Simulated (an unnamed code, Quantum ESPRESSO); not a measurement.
# 1T-MgBr2, layer by layer, part 6 of 7

Wanted: polarisability and band edges of 1T-MgBr2, layer by layer.

Quantum ESPRESSO 7.5; plane-wave DFT, LDA, GBRV ultrasoft pseudopotentials; geometry by the unnamed code with PAW datasets.

So far. Step 13 (Electrostatic potential, 2 layers): The slope in the vacuum is 0.100 eV/Å for an applied 0.10 V/Å, as it should be. Step 14 (Band structure, 2 layers: no field): Along this path the valence top lies at Γ and the conduction bottom at Γ.

### Step 16. Relaxation with the unnamed code, 3 layers

Level of this step: plane-wave DFT, PBE-D3(BJ), unnamed-code PAW (unnamed code).

System of this step: 1T-MgBr2, 3 layers, AA stacking. The cell holds 9 atoms: 6 Br and 3 Mg. Cell: a = 3.880 Å, b = 3.880 Å, c = 31.029 Å, α = 90.0°, β = 90.0°, γ = 120.0°. It derives from MgBr2. Vacuum lies along c.

The input, input.yaml:

```yaml
crystal:
  lattice:
    - [3.88, 0.0, 0.0]
    - [-1.94, 3.3601785667, 0.0]
    - [0.0, 0.0, 31.028637089]
  atoms:
    - { symbol: Br, position: [0.6666666667, 0.3333333333, 0.2739404884] }
    - { symbol: Mg, position: [0.0, 0.0, 0.3138425369] }
    - { symbol: Br, position: [0.3333333333, 0.6666666667, 0.3537445854] }
    - { symbol: Br, position: [0.6666666667, 0.3333333333, 0.4600979515] }
    - { symbol: Mg, position: [0.0, 0.0, 0.5] }
    - { symbol: Br, position: [0.3333333333, 0.6666666667, 0.5399020485] }
    - { symbol: Br, position: [0.6666666667, 0.3333333333, 0.6462554146] }
    - { symbol: Mg, position: [0.0, 0.0, 0.6861574631] }
    - { symbol: Br, position: [0.3333333333, 0.6666666667, 0.7260595116] }
kpoints:
  mp_grid: { grid: [6, 6, 1] }
hamiltonian:
  xc: pbe
  dispersion: d3bj
scf:
  occupations: { method: fermi_dirac, width: 0.05 }
  convergence: { dr2_threshold: 1.0e-08 }
efield:
  axis: 3
  dipole_correction: true
  ramp_position: 0.97
  ramp_width: 0.04
relax:
  f_tol: 0.01
  cell: { fix: [c, alpha, beta] }
output:
  write_potential: true
  write_density: true
  volumetric_format: npy
```

The run is started by

```sh
dft run input.yaml --threads 4 --pin off --max-ram 8192MiB --backend cpu --events-out ev --progress --plain --runs-dir out
```

Numbers of over 12 decimals in the logs are rounded to 6 here.

What it wrote:

```text
[...]
Crystal: 9 atoms, lattice volume = 404.536 Å³
Basis set: ecut = 420 eV, 7963 PW (Γ), exchange–correlation on 54×54×432 points (8 copies of the dense FFT grid, shifted against one another)
Bands: 45, of which v1, the nominal top of the filled ones, is band 36 counted from 1 (35 counted from 0)
Symmetry: 6 space group operations
k-points: 7 of 36 (time reversal used)
[...]
SCF iter   1: F=—  HF=-22484.806547 eV  |F-HF|=—  |Δ(HF+E_count)|=         —  Δρ=4.24e-4  dr2=1.24e-3  ethr=1.77e-3  p=-0.000 e·Å  D=-1.22e-5 V/Å  ΔV_dip=0.00 eV  dr2_dipole=5.80e-9  V_vac-E_F(+/−)=4.67/4.67 eV  ⟨swp⟩=14.3  Hψ=1942  notcnv=0  defer=1
[...]
SCF iter   8: F=-22484.808692 eV  HF=-22484.808692 eV  |F-HF|=9.06e-10  |Δ(HF+E_count)|=   4.58e-9  Δρ=3.60e-7  dr2=1.61e-9  ethr=1.39e-11  p=0.000 e·Å  D=2.56e-7 V/Å  ΔV_dip=-0.00 eV  dr2_dipole=2.23e-13  V_vac-E_F(+/−)=4.58/4.58 eV  ⟨swp⟩=9.7  Hψ=2103  notcnv=0
SCF 1 converged in 8 iterations: F = -22484.808692 eV  dr2 = 1.61e-9
[...]
relax step   1: F+E_penalty+E_count = -22484.80869197 eV  Δ(F+E_penalty+E_count) = +0.000e0 eV  max|allowed force component| = 1.807e0 eV/Å  Δτ_max = 0.0000 Å  P = +3.794 GPa  Ω = 404.536 Å³  fix = [c, alpha, beta]  reactions: c +5.185 GPa  (8 SCF iters, accepted)
Crystal: 9 atoms, lattice volume = 406.459 Å³
Basis set: ecut = 420 eV, 8011 PW (Γ), exchange–correlation on 54×54×432 points (8 copies of the dense FFT grid, shifted against one another)
[...]
SCF iter   8: F=-22485.975237 eV  HF=-22485.975237 eV  |F-HF|=7.53e-10  |Δ(HF+E_count)|=   3.76e-8  Δρ=4.58e-7  dr2=1.18e-9  ethr=1.39e-11  p=-0.000 e·Å  D=-6.39e-8 V/Å  ΔV_dip=0.00 eV  dr2_dipole=6.12e-13  V_vac-E_F(+/−)=4.86/4.86 eV  ⟨swp⟩=9.0  Hψ=2047  notcnv=0
SCF 2 converged in 8 iterations: F = -22485.975237 eV  dr2 = 1.18e-9
relax step   2: F+E_penalty+E_count = -22485.97523747 eV  Δ(F+E_penalty+E_count) = -1.167e0 eV  max|allowed force component| = 3.495e-1 eV/Å  Δτ_max = 0.1949 Å  P = +0.497 GPa  Ω = 406.459 Å³  energy of the carried Pulay correction = -7.763e-5 eV  fix = [c, alpha, beta]  reactions: c +1.551 GPa  (8 SCF iters, accepted)
Crystal: 9 atoms, lattice volume = 404.891 Å³
[...]
SCF iter   8: F=-22486.054918 eV  HF=-22486.054918 eV  |F-HF|=9.75e-10  |Δ(HF+E_count)|=   9.45e-9  Δρ=4.69e-7  dr2=1.72e-9  ethr=1.39e-11  p=0.000 e·Å  D=4.44e-7 V/Å  ΔV_dip=-0.00 eV  dr2_dipole=1.33e-12  V_vac-E_F(+/−)=4.96/4.96 eV  ⟨swp⟩=9.0  Hψ=1981  notcnv=0
SCF 3 converged in 8 iterations: F = -22486.054918 eV  dr2 = 1.72e-9
relax step   3: F+E_penalty+E_count = -22486.05491842 eV  Δ(F+E_penalty+E_count) = -7.968e-2 eV  max|allowed force component| = 9.472e-2 eV/Å  Δτ_max = 0.2000 Å  P = -0.039 GPa  Ω = 404.891 Å³  energy of the carried Pulay correction = -1.439e-5 eV  fix = [c, alpha, beta]  reactions: c +0.674 GPa  (8 SCF iters, accepted)
[...]
relax step   4: F+E_penalty+E_count = -22486.09914771 eV  Δ(F+E_penalty+E_count) = -4.423e-2 eV  max|allowed force component| = 3.997e-2 eV/Å  Δτ_max = 0.1941 Å  P = -0.100 GPa  Ω = 398.147 Å³  energy of the carried Pulay correction = +2.606e-4 eV  fix = [c, alpha, beta]  reactions: c +0.212 GPa  (8 SCF iters, accepted)
[...]
relax step   5: F+E_penalty+E_count = -22486.11400193 eV  Δ(F+E_penalty+E_count) = -1.485e-2 eV  max|allowed force component| = 1.511e-2 eV/Å  Δτ_max = 0.1782 Å  P = -0.008 GPa  Ω = 392.852 Å³  energy of the carried Pulay correction = +4.798e-4 eV  fix = [c, alpha, beta]  reactions: c +0.020 GPa  (7 SCF iters, accepted)
[...]
relax step   6: F+E_penalty+E_count = -22486.11427090 eV  Δ(F+E_penalty+E_count) = -2.690e-4 eV  max|allowed force component| = 5.628e-3 eV/Å  Δτ_max = 0.0254 Å  P = +0.003 GPa  Ω = 392.343 Å³  energy of the carried Pulay correction = +5.010e-4 eV  fix = [c, alpha, beta]  reactions: c +0.001 GPa  (6 SCF iters, accepted)
[...]
SCF iter   4: F=-22486.113782 eV  HF=-22486.113782 eV  |F-HF|=3.09e-10  |Δ(HF+E_count)|=   5.08e-8  Δρ=5.90e-7  dr2=1.02e-9  ethr=1.39e-11  p=0.000 e·Å  D=7.55e-9 V/Å  ΔV_dip=-0.00 eV  dr2_dipole=1.42e-12  V_vac-E_F(+/−)=4.96/4.96 eV  ⟨swp⟩=15.3  Hψ=2348  notcnv=0
SCF 7 converged in 4 iterations: F = -22486.113782 eV  dr2 = 1.02e-9
relax step   7: F+E_penalty+E_count = -22486.11378159 eV  Δ(F+E_penalty+E_count) = +4.893e-4 eV  max|allowed force component| = 5.658e-3 eV/Å  Δτ_max = 0.0000 Å  P = +0.003 GPa  Ω = 392.343 Å³  fix = [c, alpha, beta]  reactions: c +0.001 GPa  stress off target by 4.07e-3 GPa on what of the cell is left free  SCF on the basis re-selected at this cell (its energy is not comparable with the rows above)  (4 SCF iters)
[...]
SCF converged after 4 iterations
Free energy (F): -22486.113782 eV
[...]
Internal energy: -22486.113782 eV  (E = F + TS)
E sigma→0 (E₀):  -22486.113782 eV
Fermi energy:    1.078965 eV
Dipole field:    D = 0.000001 V/Å  (p = 0.000002 e·Å, saw-weighted, corrected)
Work function:   Φ+ = 4.9620 eV   Φ− = 4.9621 eV
[...]
--- Forces (eV/Å), atoms counted from 1 ---
  atom   1  Br     0.00000000     0.00000000     0.00236501
  atom   2  Mg     0.00000000    -0.00000000    -0.00565792
  atom   3  Br     0.00000000    -0.00000000     0.00299046
  atom   4  Br    -0.00000000     0.00000000    -0.00210991
  atom   5  Mg     0.00000000     0.00000000     0.00013158
  atom   6  Br     0.00000000    -0.00000000    -0.00013951
  atom   7  Br     0.00000000     0.00000000    -0.00032969
  atom   8  Mg     0.00000000     0.00000000     0.00553146
  atom   9  Br    -0.00000000    -0.00000000    -0.00278219
  max |Σ_I F_I| component: 7.07e-7 eV/Å
--- Stress (GPa, compression-positive) ---
        0.004075       0.000000      -0.000000
        0.000000       0.004075      -0.000000
        0.000000      -0.000000       0.001427
  P = ⅓ Tr σ = 0.0032 GPa (0.032 kbar)
--- Band table (eV; the first three rows and the last of 7) ---
  k-point 0: bands = [... 32 lower, -1.3025, -1.3025, -1.2845, -1.2845, 3.3344, 3.6792, 4.1506, 4.7968, ... 5 higher]
  k-point 1: bands = [... 32 lower, -1.4554, -1.3958, -1.3623, -1.3390, 4.3092, 4.4943, 4.7754, 5.5901, ... 5 higher]
  k-point 2: bands = [... 32 lower, -1.6977, -1.6191, -1.6166, -1.5675, 4.4347, 4.5999, 4.7249, 5.3029, ... 5 higher]
  k-point 6: bands = [... 32 lower, -1.9642, -1.9641, -1.7702, -1.7702, 4.7822, 5.0660, 5.3655, 6.4112, ... 5 higher]
--- Relaxed structure (6 steps of the walk, 6 accepted, 1 SCFs on fresh bases) ---
[...]
cell:  # Å, volume = 392.3434 Å³
    - [3.821083, -2.1803573194770284e-18, 0]
    - [-1.910542, 3.309155, 0]
    - [0, 0, 31.028637089]
  atoms:
    - { symbol: Br, position: [0.666667, 0.333333, 0.248515] }
    - { symbol: Mg, position: [-4.861555486409857e-18, 0, 0.297416] }
    - { symbol: Br, position: [0.333333, 0.666667, 0.346129] }
    - { symbol: Br, position: [0.666667, 0.333333, 0.451383] }
    - { symbol: Mg, position: [0, 0, 0.500073] }
    - { symbol: Br, position: [0.333333, 0.666667, 0.548765] }
    - { symbol: Br, position: [0.666667, 0.333333, 0.653794] }
    - { symbol: Mg, position: [4.8398597387145774e-18, 0, 0.702511] }
    - { symbol: Br, position: [0.333333, 0.666667, 0.751414] }
```

Elapsed: 19 s, on 4 threads of Arm Neoverse V1, shared host; peak memory 0.7 GiB; 73 s of CPU time.

Step by step:

| step | energy less that of the first step (eV) | largest force component (eV/Å) | pressure (GPa) | volume (Å³) |
| --- | --- | --- | --- | --- |
| 1 | 0.0000 | 1.8065 | 3.79 | 404.54 |
| 2 | -1.1665 | 0.3495 | 0.50 | 406.46 |
| 3 | -1.2462 | 0.0947 | -0.04 | 404.89 |
| 4 | -1.2905 | 0.0400 | -0.10 | 398.15 |
| 5 | -1.3053 | 0.0151 | -0.01 | 392.85 |
| 6 | -1.3056 | 0.0056 | 0.00 | 392.34 |
| 7* | -1.3051 | 0.0057 | 0.00 | 392.34 |

Relaxation steps marked * repeat the geometry before them on a plane-wave basis chosen anew for their cell, so energy and pressure can jump there.

| cell as run | before | after | change |
| --- | --- | --- | --- |
| a (Å) | 3.880 | 3.821 | -1.5 % |
| b (Å) | 3.880 | 3.821 | -1.5 % |

The atoms that moved most (Å, along periodic axes as changes of fractional coordinates times the final cell, across vacuum about the mean position):

| atom | dx | dy | dz | length |
| --- | --- | --- | --- | --- |
| Br1 | 0.000 | 0.000 | -0.789 | 0.789 |
| Br9 | 0.000 | 0.000 | 0.787 | 0.787 |
| Mg2 | 0.000 | 0.000 | -0.510 | 0.510 |
| Mg8 | 0.000 | 0.000 | 0.507 | 0.507 |
| Br6 | 0.000 | 0.000 | 0.275 | 0.275 |
| Br4 | 0.000 | 0.000 | -0.270 | 0.270 |
| Br3 | 0.000 | 0.000 | -0.236 | 0.236 |
| Br7 | 0.000 | 0.000 | 0.234 | 0.234 |

This step gave:

* free energy: -22486.1138 eV
* Fermi energy: 1.079 eV
* gap by band count: 4.619 eV
* dipole along the normal: 2.50e-6 e·Å
* vacuum level at the upper face over a Fermi level inside the gap: 4.962 eV
* vacuum level at the lower face over a Fermi level inside the gap: 4.962 eV

### Step 17. Ground state, 3 layers: no field

Level of this step: plane-wave DFT, LDA, GBRV ultrasoft pseudopotentials (Quantum ESPRESSO 7.5).

The input, n3.f0.in:

```
&control
  prefix = 'n3.f0'
  outdir = './out'
  pseudo_dir = './pseudo'
  calculation = 'scf'
  tprnfor = .true.
  tefield = .true.
  dipfield = .true.
/
&system
  ibrav = 0
  nat = 9
  ntyp = 2
  ecutwfc = 40
  ecutrho = 200
  occupations = 'smearing'
  smearing = 'fd'
  degauss = 0.004
  edir = 3
  emaxpos = 0.97
  eopreg = 0.04
  eamp = 0.0
  nbnd = 40
/
&electrons
  conv_thr = 1e-09
  mixing_beta = 0.4
  electron_maxstep = 120
  mixing_mode = 'plain'
/
ATOMIC_SPECIES
  Br  79.9040  br_lda_v1.4.uspp.F.UPF
  Mg  24.3050  mg_lda_v1.4.uspp.F.UPF
CELL_PARAMETERS angstrom
  3.82108326154027 -0.00000000000000 -0.00000000000000
  -1.91054163077013 3.30915517446937 0.00000000000000
  -0.00000000000000 0.00000000000000 31.02863708900000
ATOMIC_POSITIONS crystal
  Br  0.666666666667 0.333333333333 0.248514602314
  Mg  -0.000000000000 0.000000000000 0.297415648849
  Br  0.333333333333 0.666666666667 0.346129446962
  Br  0.666666666667 0.333333333333 0.451383431492
  Mg  0.000000000000 -0.000000000000 0.500073302478
  Br  0.333333333333 0.666666666667 0.548764557244
  Br  0.666666666667 0.333333333333 0.653794080878
  Mg  0.000000000000 -0.000000000000 0.702511042593
  Br  0.333333333333 0.666666666667 0.751413887189
K_POINTS automatic
  6 6 1 0 0 0
```

The run is started by

```sh
OMP_NUM_THREADS=1 mpirun -n 4 pw.x -nk 2 -in n3.f0.in > n3.f0.out
```

What it wrote:

```text
[banner, memory and clock lines left out]
Program PWSCF v.7.5 starts
[...]
number of electrons       =        72.00
     number of Kohn-Sham states=           40
     kinetic-energy cutoff     =      40.0000  Ry
     charge density cutoff     =     200.0000  Ry
[...]
number of k points=    20  Fermi-Dirac smearing, width (Ry)=  0.0040
[...]
Dense  grid:   126491 G-vectors     FFT dimensions: (  36,  36, 270)
[...]
negative rho (up, down):  5.317E-04 0.000E+00
[...]
Starting wfcs are   39 randomized atomic wfcs +    1 random wfcs
[...]
negative rho (up, down):  3.237E-04 0.000E+00
[...]
estimated scf accuracy    <       0.22878678 Ry
[...]
negative rho (up, down):  2.063E-04 0.000E+00
[...]
estimated scf accuracy    <       0.03514887 Ry
[...]
negative rho (up, down):  1.398E-04 0.000E+00
[...]
estimated scf accuracy    <       0.00380811 Ry
[...]
negative rho (up, down):  1.046E-04 0.000E+00
[...]
estimated scf accuracy    <       0.00065450 Ry
[...]
negative rho (up, down):  8.201E-05 0.000E+00
[...]
estimated scf accuracy    <       0.00001858 Ry
[...]
negative rho (up, down):  6.989E-05 0.000E+00
[...]
estimated scf accuracy    <       0.00000186 Ry
[...]
negative rho (up, down):  6.358E-05 0.000E+00
[...]
estimated scf accuracy    <       0.00000016 Ry
[...]
negative rho (up, down):  6.031E-05 0.000E+00
[...]
estimated scf accuracy    <       0.00000007 Ry
[...]
negative rho (up, down):  5.855E-05 0.000E+00
[...]
estimated scf accuracy    <          2.2E-09 Ry
[...]
negative rho (up, down):  5.758E-05 0.000E+00
[...]
Total length         56.2902 bohr
[...]
estimated scf accuracy    <          3.1E-09 Ry
[...]
negative rho (up, down):  5.623E-05 0.000E+00
[...]
Computed dipole along edir(3) :
        Dipole               -0.0000 Ry au,         -0.0000 Debye
        Dipole field         -0.0000 Ry au,
        Potential amp.        0.0000 Ry
        Total length         56.2902 bohr
[...]
the Fermi energy is     1.3456 ev
!    total energy              =    -655.53128022 Ry
     estimated scf accuracy    <          1.5E-10 Ry
     smearing contrib. (-TS)   =      -0.00000000 Ry
     internal energy E=F+TS    =    -655.53128022 Ry
[...]
one-electron contribution =   -2767.24876351 Ry
     hartree contribution      =    1384.76995066 Ry
     xc contribution           =    -204.54023944 Ry
     ewald contribution        =     931.48777207 Ry
     electric field correction =       0.00000000 Ry
     convergence has been achieved in  11 iterations
     negative rho (up, down):  5.623E-05 0.000E+00
[...]
Total force =     0.021505     Total SCF correction =     0.000040
[...]
```

This step gave:

```
free energy                          : -8918.9574 eV
Fermi energy                         : 1.346 eV
dipole along the normal              : 0 e·Å
valence top, on the run's zero       : -1.562 eV
conduction bottom, on the run's zero : 2.736 eV
gap by band count                    : 4.298 eV
```

### Step 18. Potential by pp.x, 3 layers

The input, n3.f0.pot.in:

```
&inputpp
  prefix = 'n3.f0'
  outdir = './out'
  filplot = 'n3.f0.pot.dat'
  plot_num = 11
/
```

The run is started by

```sh
OMP_NUM_THREADS=1 mpirun -n 4 pp.x -in n3.f0.pot.in > n3.f0.pot.out
```

Read from the output:

```
slope of the potential above                                          : 4.21e-5 eV/Å
upper vacuum line continued to the top atoms, over the valence top    : 7.525 eV
slope of the potential below                                          : 8.44e-6 eV/Å
lower vacuum line continued to the bottom atoms, over the valence top : 7.525 eV
vacuum level at the upper face over the valence top of the mesh       : 7.525 eV
vacuum level at the lower face over the valence top of the mesh       : 7.525 eV
```

### Step 19. Self-consistent run, 3 layers: field 0.1 V/Å

n3.f1.in is the input of step 17 with these lines changed:

```diff
@@ -1,3 +1,3 @@
 &control
-  prefix = 'n3.f0'
+  prefix = 'n3.f1'
   outdir = './out'
@@ -21,3 +21,3 @@
   eopreg = 0.04
-  eamp = 0.0
+  eamp = 0.00194469
   nbnd = 40
@@ -29,2 +29,3 @@
   mixing_mode = 'plain'
+  startingpot = 'file'
 /
```

The run is started by

```sh
cp -r out/n3.f0.save out/n3.f1.save
OMP_NUM_THREADS=1 mpirun -n 4 pw.x -nk 2 -in n3.f1.in > n3.f1.out
```

What it wrote:

```text
[banner, memory and clock lines left out]
Program PWSCF v.7.5 starts
[...]
number of electrons       =        72.00
     number of Kohn-Sham states=           40
     kinetic-energy cutoff     =      40.0000  Ry
     charge density cutoff     =     200.0000  Ry
[...]
number of k points=    20  Fermi-Dirac smearing, width (Ry)=  0.0040
[...]
Dense  grid:   126491 G-vectors     FFT dimensions: (  36,  36, 270)
[...]
The initial density is read from file :
[...]
negative rho (up, down):  5.623E-05 0.000E+00
[...]
Starting wfcs are   39 randomized atomic wfcs +    1 random wfcs
[...]
negative rho (up, down):  5.614E-05 0.000E+00
[...]
estimated scf accuracy    <       0.00476404 Ry
[...]
negative rho (up, down):  5.616E-05 0.000E+00
[...]
estimated scf accuracy    <       0.00262382 Ry
[...]
negative rho (up, down):  5.617E-05 0.000E+00
[...]
estimated scf accuracy    <       0.00000602 Ry
[...]
negative rho (up, down):  5.618E-05 0.000E+00
[...]
estimated scf accuracy    <       0.00000273 Ry
[...]
negative rho (up, down):  5.619E-05 0.000E+00
[...]
estimated scf accuracy    <       0.00000030 Ry
[...]
negative rho (up, down):  5.620E-05 0.000E+00
[...]
estimated scf accuracy    <       0.00000009 Ry
[...]
negative rho (up, down):  5.620E-05 0.000E+00
[...]
estimated scf accuracy    <          7.8E-09 Ry
[...]
negative rho (up, down):  5.620E-05 0.000E+00
[...]
estimated scf accuracy    <          4.0E-09 Ry
[...]
negative rho (up, down):  5.620E-05 0.000E+00
[...]
estimated scf accuracy    <          1.3E-09 Ry
[...]
negative rho (up, down):  5.620E-05 0.000E+00
[...]
Computed dipole along edir(3) :
        Dipole                0.1738 Ry au,          0.4417 Debye
        Dipole field          0.0008 Ry au,
        E field amplitude [Ha a.u.]:  1.9447E-03
        Potential amp.        0.1261 Ry
        Total length         56.2902 bohr
[...]
the Fermi energy is     1.3346 ev
!    total energy              =    -655.53161813 Ry
     estimated scf accuracy    <          2.8E-12 Ry
     smearing contrib. (-TS)   =      -0.00000000 Ry
     internal energy E=F+TS    =    -655.53161813 Ry
[...]
one-electron contribution =   -2767.24743652 Ry
     hartree contribution      =    1384.76873178 Ry
     xc contribution           =    -204.54015294 Ry
     ewald contribution        =     931.48777207 Ry
     electric field correction =      -0.00053252 Ry
     convergence has been achieved in  10 iterations
     negative rho (up, down):  5.620E-05 0.000E+00
[...]
Total force =     0.021825     Total SCF correction =     0.000004
[...]
```

Numbers from this step:

* free energy: -8918.9620 eV
* Fermi energy: 1.335 eV
* dipole along the normal: 0.09196 e·Å
* valence top, on the run's zero: -1.367 eV
* conduction bottom, on the run's zero: 2.701 eV
* gap by band count: 4.068 eV

### Step 20. Electrostatic potential, 3 layers

The input, n3.f1.pot.in:

```
&inputpp
  prefix = 'n3.f1'
  outdir = './out'
  filplot = 'n3.f1.pot.dat'
  plot_num = 11
/
```

The run is started by

```sh
OMP_NUM_THREADS=1 mpirun -n 4 pp.x -in n3.f1.pot.in > n3.f1.pot.out
```

Read from the output:

- slope of the potential above: 0.1000 eV/Å
- upper vacuum line continued to the top atoms, over the valence top: 7.471 eV
- slope of the potential below: 0.1000 eV/Å
- lower vacuum line continued to the bottom atoms, over the valence top: 7.227 eV

The slope in the vacuum is 0.100 eV/Å for an applied 0.10 V/Å, as it should be.

(Part 6 of 7 ends here.)

[Logs are printed without paths, hosts, clocks, repeated set-up lines and the standing remarks that a program may print on its own settings, such as how far it seeks lower states.]

[Hosts, paths, dates, database ids (printed as entryN), source tags and the programs' standing remarks are cut or masked in the printed files.]

[Maps of the electrostatic potential energy from the unnamed code leave out the sawtooth potential of an applied field or a dipole correction, so their vacuum need not be flat; planar profiles and work functions include it.]
